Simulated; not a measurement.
# From PBE to G0W0: Y2CF2/Y2CF2 (MXene multilayer), part 2 of 3

Aim: the quasiparticle gap of Y2CF2/Y2CF2 (MXene multilayer), starting from PBE.

PBE, then G0W0 on it, plane waves, PAW. Known limits of the many-body steps: not at the basis limit; coarse mesh for a sheet; no spin-orbit coupling.

So far: The starting structure; Relaxation.

## (3) Bands along the symmetry lines

Levels along a band path, at the cheap level, show where the edges lie and whether the meshes to come will hold them.

This step: DFT, PBE, plane waves, PAW.

The cell differs from the one that the last finished run ended in (c 50.600 → 46.300 Å).

input.yaml reads:

```yaml
crystal:
  lattice:
    - [3.5911971115, 0.0, 0.0]
    - [-1.7955985558, 3.1100679286, 0.0]
    - [0.0, 0.0, 46.3]
  atoms:
    - { symbol: C, position: [0.0, 0.0, 0.4297657445] }
    - { symbol: "Y", position: [0.3333333333, 0.6666666667, 0.4591384985] }
    - { symbol: "Y", position: [0.6666666667, 0.3333333333, 0.4002769167] }
    - { symbol: F, position: [0.6666666667, 0.3333333333, 0.4834332773] }
    - { symbol: F, position: [0.3333333333, 0.6666666667, 0.375222731] }
    - { symbol: C, position: [0.0, 0.0, 0.5702342555] }
    - { symbol: "Y", position: [0.3333333333, 0.6666666667, 0.5997230833] }
    - { symbol: "Y", position: [0.6666666667, 0.3333333333, 0.5408615015] }
    - { symbol: F, position: [0.6666666667, 0.3333333333, 0.624777269] }
    - { symbol: F, position: [0.3333333333, 0.6666666667, 0.5165667227] }
  periodic: [true, true, false]
kpoints:
  mp_grid: { grid: [6, 6, 1] }
  band_path:
    path:
      - [0, 0, 0]
      - [0.5, 0, 0]
      - [0.3333333333333, 0.3333333333333, 0]
      - [0, 0, 0]
    npoints: 10
hamiltonian:
  xc: pbe
scf:
  occupations: { method: fermi_dirac, width: 0.02 }
  n_extra_bands: 7
output:
  eigenvalues: true
  forces: true
  stress: true
  write_density: true
  write_potential: true
  elf: true
  volumetric_format: npy
```

The run is started by

```bash
> dft run input.yaml --threads 4 --pin off --max-ram 17510MiB --backend cpu --events-out ev --progress --plain --runs-dir out
```

Numbers of over 12 decimals in the logs are rounded to 6 here.

What it wrote:

```text
[...]
Crystal: 10 atoms, lattice volume = 517.119 Å³
Basis set: ecut = 420 eV, 9935 PW (Γ), exchange–correlation on 50×50×640 points (8 copies of the dense FFT grid, shifted against one another)
Bands: 47, of which v1, the nominal top of the filled ones, is band 40 counted from 1 (39 counted from 0)
Symmetry: 12 space group operations
[...]
k-points: 7 of 36
[...]
SCF iter   1: F=—  HF=-19143.005333 eV  |F-HF|=—  |Δ(HF+E_count)|=         —  Δρ=2.53e-3  dr2=3.42e-2  ethr=1.77e-3  ⟨swp⟩=19.4  Hψ=2123  notcnv=0  defer=1
[...]
SCF iter   9: F=-19142.998589 eV  HF=-19142.998589 eV  |F-HF|=7.03e-9  |Δ(HF+E_count)|=   2.63e-7  Δρ=3.80e-6  dr2=7.31e-8  ethr=1.25e-10  ⟨swp⟩=27.4  Hψ=3670  notcnv=0
SCF 1 converged in 9 iterations: F = -19142.998589 eV  dr2 = 7.31e-8
[...]
NSCF: frozen V_eff on 31 k-points
WARN: The output density's exchange-correlation potential varies sharply where the density is thin. Do not read a vacuum level from v_tot or v_xc, or from such a field of the output density. On a cell that repeats whose density bears no net charge and no dipole along the vacuum's axis use v_es (v_loc + v_h of the components); under efield.dipole_correction with no amplitude use v_es + v_field, which holds any externa [...]
SCF converged after 9 iterations
Free energy (F): -19142.998589 eV
[...]
Internal energy: -19142.998589 eV  (E = F + TS)
E sigma→0 (E₀):  -19142.998589 eV
Fermi energy:    -3.680792 eV
[...]
--- Forces (eV/Å), atoms counted from 1 ---
  atom   1  C      0.00000000    -0.00000000    -0.01568491
  atom   2  Y     -0.00000000     0.00000000    -0.05032772
  atom   3  Y      0.00000000    -0.00000000    -0.07120633
  atom   4  F      0.00000000    -0.00000000     0.00132971
  atom   5  F      0.00000000     0.00000000    -0.02824989
  atom   6  C      0.00000000     0.00000000     0.01568491
  atom   7  Y     -0.00000000     0.00000000     0.07120633
  atom   8  Y      0.00000000    -0.00000000     0.05032772
  atom   9  F     -0.00000000    -0.00000000     0.02824989
  atom  10  F     -0.00000000     0.00000000    -0.00132971
  max |Σ_I F_I| component: 3.47e-18 eV/Å
--- 2D stress c σ (N/m, compression-positive) ---
        2.857861      -0.000000       0.000000
       -0.000000       2.857861       0.000000
        0.000000       0.000000       0.000000
  P = ½ c Tr σ = 2.8579 N/m
--- Band table (eV; the first three rows and the last of 7) ---
  k-point 0: bands = [... 36 lower, -4.2436, -4.2436, -4.2430, -4.2430, -1.4124 (-1.4125°), -1.3900 (-1.3900°), -1.1422, -1.1422, ... 3 higher]
  k-point 1: bands = [... 36 lower, -4.9024, -4.8161, -4.3448, -4.3105, -1.8707, -1.7779, -1.1519 (-1.1519°), -1.0314 (-1.0314°), ... 3 higher]
  k-point 2: bands = [... 36 lower, -4.9584, -4.9108, -4.4174, -4.3930, -2.7760, -2.6140, -0.5328, -0.2734, ... 3 higher]
  k-point 6: bands = [... 36 lower, -5.3869, -5.3869, -4.8265, -4.7983, -1.4023, -1.1840, -0.3802, -0.3802, ... 3 higher]
  ° read free of the cell's end (the report's vacuum.weakly_bound_levels)
```

Run time: 11 s. Hardware: 4 threads of Arm Neoverse V1, shared host; peak memory 1.1 GiB.

The column dr2 measures how far the density is from self-consistency, as an energy; F and HF (Harris–Foulkes) agree once it is small.

This step gave:

| Property | Result |
| --- | --- |
| filled bands | 40 |
| gap | 1.118 eV |
| valence top at | Γ |
| conduction bottom at | M |
| least direct gap | 1.278 eV |
| cell height | 46.30 Å |
| thickness between outer atoms | 11.55 Å |
| ionisation potential (top face) | 4.243 eV |
| electron affinity (top face) | 3.125 eV |

The gap is indirect, with the least direct gap 0.16 eV higher.

Electronic bands along the path, in eV, zero at the top of the highest nominally filled band:

| point | band 37 | band 38 | band 39 | band 40 | band 41 | band 42 | band 43 | band 44 |
| --- | --- | --- | --- | --- | --- | --- | --- | --- |
| Γ | 0.00 | 0.00 | 0.00 | 0.00 | 2.83 | 2.85 | 3.10 | 3.10 |
| halfway | -0.88 | -0.81 | -0.15 | -0.12 | 1.88 | 2.01 | 3.32 | 3.54 |
| M | -0.58 | -0.53 | -0.18 | -0.16 | 1.12 | 1.31 | 4.25 | 4.58 |
| halfway | -0.70 | -0.67 | -0.58 | -0.54 | 1.95 | 2.12 | 3.96 | 4.29 |
| K | -1.14 | -1.14 | -0.58 | -0.56 | 2.84 | 3.06 | 3.86 | 3.86 |
| halfway | -0.85 | -0.80 | -0.42 | -0.42 | 2.58 | 2.59 | 2.69 | 2.75 |
| Γ | 0.00 | 0.00 | 0.00 | 0.00 | 2.83 | 2.85 | 3.10 | 3.10 |

ELF in the ca plane at fractional y = 0.333, with atoms of Y and F within 0.2 Å of it. It is the smooth field of the valence electrons, not physical close to the nuclei.

Values, 5 rows by 16 columns, each cell a mean:
```
0.00 0.00 0.00 0.00 0.00 0.00 0.02 0.12 0.65 0.39 0.26 0.14 0.61 0.22 0.42 0.61
0.00 0.00 0.00 0.00 0.00 0.00 0.00 0.28 0.69 0.60 0.11 0.33 0.69 0.44 0.65 0.71
0.00 0.00 0.00 0.00 0.00 0.00 0.02 0.13 0.68 0.41 0.24 0.16 0.64 0.24 0.44 0.64
0.00 0.00 0.00 0.00 0.00 0.01 0.12 0.30 0.11 0.46 0.44 0.18 0.07 0.14 0.17 0.23
0.00 0.00 0.00 0.00 0.00 0.01 0.13 0.32 0.10 0.48 0.44 0.19 0.06 0.15 0.17 0.24
```
Columns run along c (16.0 Å, from fractional 0.21 to 0.56 of the cell), rows up along a (3.6 Å). Atoms in or near the plane, at fractional coordinates: Y at (0.40, 0.67), F at (0.48, 0.67), Y at (0.54, 0.67).

Electrostatic potential energy in the ca plane at fractional y = 0.333, with atoms of Y and F within 0.2 Å of it. With pseudopotentials it is smooth inside the atoms' cores, unlike the true potential.

Ten even steps from '0' (-57 eV) to '9' (0 eV), each cell a mean:
```
99999999999999999876568999988999999876568999
99999999999999999841014899999844799741015899
99999999999999998720002799999511398720002799
99999999999999998730003799999621499730003799
99999999999999999863236899999977999863236899
99999999999999999987778999988899999987788999
99999999999999999999999999877889999999999999
99999999999999999999999999877789999999999999
99999999999999999998889999888889999998889999
```
Columns run along c (16.0 Å, from fractional 0.24 to 0.59 of the cell; values clipped at the 3rd and 97th percentile), rows up along a (3.6 Å). Atoms in or near the plane, at fractional coordinates: Y at (0.40, 0.67), F at (0.48, 0.67), Y at (0.54, 0.67).

## (4) One-shot GW

G0W0 replaces the xc potential by the self-energy, built once from these orbitals. Only a window of levels is corrected, while the sums run over the empty bands that the input names.

This step: G0W0 on PBE, plane waves, PAW.

input.yaml, the sections that differ from step 3:

```yaml
kpoints:
  mp_grid: { grid: [6, 6, 1] }
scf:
  occupations: { method: fixed }
  convergence: { dr2_threshold: 1.0e-10 }
gw:
  n_empty_bands: 415
  ecut_chi: 50.0
  qp_bands: [v3, c3]
  qp_kpoints: band_edges
  screening: { model: contour_deformation }
# crystal, hamiltonian: as in step 3
# output: removed
```

What it wrote:

```text
[...]
Crystal: 10 atoms, lattice volume = 517.119 Å³
Basis set: ecut = 420 eV, 9935 PW (Γ)
Bands: 50, of which v1, the nominal top of the filled ones, is band 40 counted from 1 (39 counted from 0)
Symmetry: 12 space group operations
[...]
k-points: 7 of 36
[...]
SCF iter   1: F=—  HF=-19143.005363 eV  |F-HF|=—  |Δ(HF+E_count)|=         —  Δρ=2.52e-3  dr2=3.39e-2  ethr=1.77e-3  ⟨swp⟩=7.7  Hψ=1702  notcnv=0  defer=51
[...]
SCF iter  13: F=-19142.998458 eV  HF=-19142.998458 eV  |F-HF|=5.09e-11  |Δ(HF+E_count)|=  5.46e-11  Δρ=5.47e-8  dr2=3.06e-11  ethr=1.00e-12  ⟨swp⟩=2.1  Hψ=780  notcnv=0
SCF 1 converged in 13 iterations: F = -19142.998458 eV  dr2 = 3.06e-11
[...]
G₀W₀ screening: q 1/7
[... further progress lines ...]
SCF converged after 13 iterations
Free energy (F): -19142.998458 eV
[...]
Internal energy: -19142.998458 eV  (E = F + TS)
E sigma→0 (E₀):  -19142.998458 eV
Fermi energy:    -4.242699 eV
[...]
--- Band table (eV; the first three rows and the last of 7) ---
  k-point 0: bands = [... 36 lower, -4.2433, -4.2433, -4.2427, -4.2427, -1.4106 (-1.4106°), -1.3881 (-1.3881°), -1.1420 (-1.1420°), -1.1420 (-1.1420°), ... 6 higher]
  k-point 1: bands = [... 36 lower, -4.9022, -4.8159, -4.3445, -4.3102, -1.8705, -1.7776, -1.1510 (-1.1510°), -1.0300 (-1.0300°), ... 6 higher]
  k-point 2: bands = [... 36 lower, -4.9581, -4.9106, -4.4171, -4.3927, -2.7758, -2.6137, -0.5325, -0.2728, ... 6 higher]
  k-point 6: bands = [... 36 lower, -5.3866, -5.3866, -4.8263, -4.7980, -1.4021, -1.1838, -0.3800, -0.3800, ... 6 higher]
  ° read free of the cell's end (the report's vacuum.weakly_bound_levels)
--- G₀W₀: contour deformation, 7 samples at zero and on the imaginary axis and 2 off it, 36 q-points, 415 empty bands' worth ---
  eigenvalues of the whole cell's RPA ε∞ on this k-mesh (on a slab, of 1 + 4πα/V) = 1.2143, 3.4668, 3.4668; static W/v taken at q = 0 is 0.445754
  gw.qp_kpoints: band_edges: 6 of 7 stored k-points solved, in 1 pass; an edge of the gap read off the rows below is read off those points alone
    valence top: of the k-points left out ik 6 came nearest to being solved in a further pass, in band 40 (counted from 1, as in the quasiparticle table): it holds the edge there only if its correction is more favourable than any solved in that band by at least 0.555 eV; those differ by 0.145 eV
    conduction bottom: of the k-points left out ik 6 came nearest to being solved in a further pass, in band 41 (counted from 1, as in the quasiparticle table): it holds the edge there only if its correction is more favourable than any solved in that band by at least 1.455 eV; those differ by 0.351 eV
    ik  band        ε_KS         Σx   Σc(E_QP)       V_xc       Z   E_QP_lin       E_QP  E_QP is
     0    38     -4.2433   -17.1457     1.9722   -15.1149  0.7093    -4.3020    -4.3018  root
     0    39     -4.2427   -17.0798     1.9574   -15.0638  0.7092    -4.3014    -4.3012  root
     0    40     -4.2427   -17.0798     1.9574   -15.0638  0.7092    -4.3014    -4.3012  root
     0    41     -1.4106    -3.8995    -2.7887    -7.1384  0.7977    -0.9498    -0.9605  root
     0    42     -1.3881    -3.8957    -2.7615    -7.1238  0.7971    -0.9097    -0.9216  root
     0    43     -1.1420    -8.5197    -4.7473   -14.1789  0.7192    -0.1526    -0.2302  root
     1    38     -4.8159   -16.7544     2.1193   -14.4885  0.6991    -4.9637    -4.9625  root
     1    39     -4.3445   -16.7915     1.9388   -14.7879  0.7074    -4.4095    -4.4093  root
     1    40     -4.3102   -16.9121     1.9561   -14.8930  0.7081    -4.3734    -4.3732  root
     1    41     -1.8705    -8.4214    -4.2599   -13.4826  0.7312    -1.0180    -1.0691  root
     1    42     -1.7776    -8.4915    -4.3087   -13.6171  0.7281    -0.9044    -0.9607  root
     1    43     -1.1510    -5.9304    -3.6335   -10.1480  0.7621    -0.5465    -0.5670  root
     2    38     -4.9106   -17.2201     2.4091   -14.5640  0.7010    -5.1610    -5.1575  root
     2    39     -4.4171   -16.8025     1.9940   -14.7341  0.7056    -4.4918    -4.4915  root
     2    40     -4.3927   -16.8631     1.9989   -14.7904  0.7061    -4.4667    -4.4664  root
     2    41     -2.7758    -8.6126    -3.8861   -13.2443  0.7402    -1.9938    -2.0302  root
     2    42     -2.6137    -8.8281    -3.9169   -13.5019  0.7364    -1.8154    -1.8568  root
     2    43     -0.5325    -7.5359    -4.1720   -12.4075  0.7337     0.2033     0.1671  root
     3    38     -4.7770   -17.0441     2.3197   -14.5153  0.7028    -4.9884    -4.9861  root
     3    39     -4.4218   -16.9597     2.0366   -14.8441  0.7052    -4.5011    -4.5008  root
     3    40     -4.4028   -16.9972     2.0374   -14.8814  0.7057    -4.4816    -4.4813  root
     3    41     -3.1251    -8.6876    -3.7278   -13.1339  0.7423    -2.3750    -2.4066  root
     3    42     -2.9297    -9.0582    -3.7364   -13.5274  0.7383    -2.1602    -2.1969  root
     3    43      0.0073    -8.0797    -4.5624   -13.4399  0.7214     0.8458     0.8051  root
     4    38     -5.0437   -17.1450     2.3699   -14.5007  0.7003    -5.3224    -5.3180  root
     4    39     -4.6659   -16.3641     1.9263   -14.3342  0.7020    -4.7700    -4.7695  root
     4    40     -4.6658   -16.4343     1.9536   -14.3785  0.7018    -4.7685    -4.7680  root
     4    41     -1.6619    -8.5557    -4.2422   -13.5770  0.7267    -0.8334    -0.8827  root
     4    42     -1.6554    -9.2588    -4.1599   -14.2543  0.7212    -0.7596    -0.8198  root
     4    43     -1.5560    -8.3761    -4.4214   -13.6155  0.7216    -0.6789    -0.7380  root
     5    38     -4.9183   -16.4318     2.0857   -14.1803  0.6974    -5.0856    -5.0841  root
     5    39     -4.8203   -16.8287     2.2770   -14.3522  0.7008    -5.0220    -5.0198  root
     5    40     -4.7978   -16.9214     2.2967   -14.4217  0.7016    -5.0030    -5.0008  root
     5    41     -2.2165    -9.1087    -3.9391   -13.8362  0.7310    -1.3794    -1.4280  root
     5    42     -2.0574    -9.1828    -4.0264   -14.0069  0.7254    -1.2045    -1.2597  root
     5    43     -0.6170    -8.7177    -4.5737   -14.1275  0.6878     0.2349     0.2191  root
```

Elapsed: 4.5 min, on 4 threads; peak memory 3.5 GiB.

This step gave:

- bands summed: 455
- plane waves in the screening matrix: 401
- q-points in the mesh: 36
- G0W0 gap on the mesh: 1.895 eV
- k of the valence top: 0, 0, 0
- k of the conduction bottom: 0, -0.5, 0
- starting gap on the mesh: 1.118 eV
- Z at the valence top: 0.7092
- Z at the conduction bottom: 0.7423
- least direct G0W0 gap on the computed points: 2.075 eV

The gap on the mesh goes from 1.12 eV to 1.89 eV, a correction of +0.78 eV. Between the two edge states, bare exchange in place of the xc potential would open the gap by 6.46 eV, and correlation takes back 5.69 eV.

Limits: finite bands, cutoff and mesh; coarse mesh for a sheet; no spin-orbit coupling. v1 is the top filled band, c1 the lowest empty one. The levels before and after the correction (eV, zero at the valence-band top of each column):

|  | conduction bottom | valence top |
| --- | --- | --- |
| Kohn-Sham | 1.12 | 0.00 |
| G0W0 | 1.89 | 0.00 |

|  | level | occupation | energy (eV) |
| --- | --- | --- | --- |
| Kohn-Sham | Γ v3-v1 | 2 | -0.001 |
| Kohn-Sham | Γ c1 | 0 | 2.832 |
| Kohn-Sham | Γ c2 | 0 | 2.855 |
| Kohn-Sham | Γ c3 | 0 | 3.101 |
| Kohn-Sham | (0 -0.5 0) v3 | 2 | -0.534 |
| Kohn-Sham | (0 -0.5 0) v2 | 2 | -0.179 |
| Kohn-Sham | (0 -0.5 0) v1 | 2 | -0.160 |
| Kohn-Sham | (0 -0.5 0) c1 | 0 | 1.118 |
| Kohn-Sham | (0 -0.5 0) c2 | 0 | 1.313 |
| Kohn-Sham | (0 -0.5 0) c3 | 0 | 4.250 |
| G0W0 | Γ v3-v1 | 2 | -0.001 |
| G0W0 | Γ c1 | 0 | 3.341 |
| G0W0 | Γ c2 | 0 | 3.380 |
| G0W0 | Γ c3 | 0 | 4.071 |
| G0W0 | (0 -0.5 0) v3 | 2 | -0.685 |
| G0W0 | (0 -0.5 0) v2 | 2 | -0.200 |
| G0W0 | (0 -0.5 0) v1 | 2 | -0.180 |
| G0W0 | (0 -0.5 0) c1 | 0 | 1.895 |
| G0W0 | (0 -0.5 0) c2 | 0 | 2.104 |
| G0W0 | (0 -0.5 0) c3 | 0 | 5.106 |

How the two edges are built up, in eV (the quasiparticle level is the starting level plus Σx plus Σc less Vxc):

| run | edge | start | Σx | Σc | Vxc | Z | QP |
| --- | --- | --- | --- | --- | --- | --- | --- |
| G0W0 | valence top | -4.24 | -17.08 | 1.96 | -15.06 | 0.71 | -4.30 |
| G0W0 | conduction bottom | -3.13 | -8.69 | -3.73 | -13.13 | 0.74 | -2.41 |

(Continued in part 3 of 3.)

[Paths, hosts, dates, memory and timing lines, banners, echoed tables and standing remarks are left out of the program output.]

[Logs are printed without paths, hosts, clocks, repeated set-up lines and the standing remarks that a program may print on its own settings, such as how far it seeks lower states.]

[Runs of the session that timed out or met a known fault of the program may be left out.]

[Cells called generated may have been cut or substituted from an entry of the Crystallography Open Database or the Materials Project.]

[Hosts, paths, dates, database ids (printed as entryN), source tags and the programs' standing remarks are cut or masked in the printed files.]
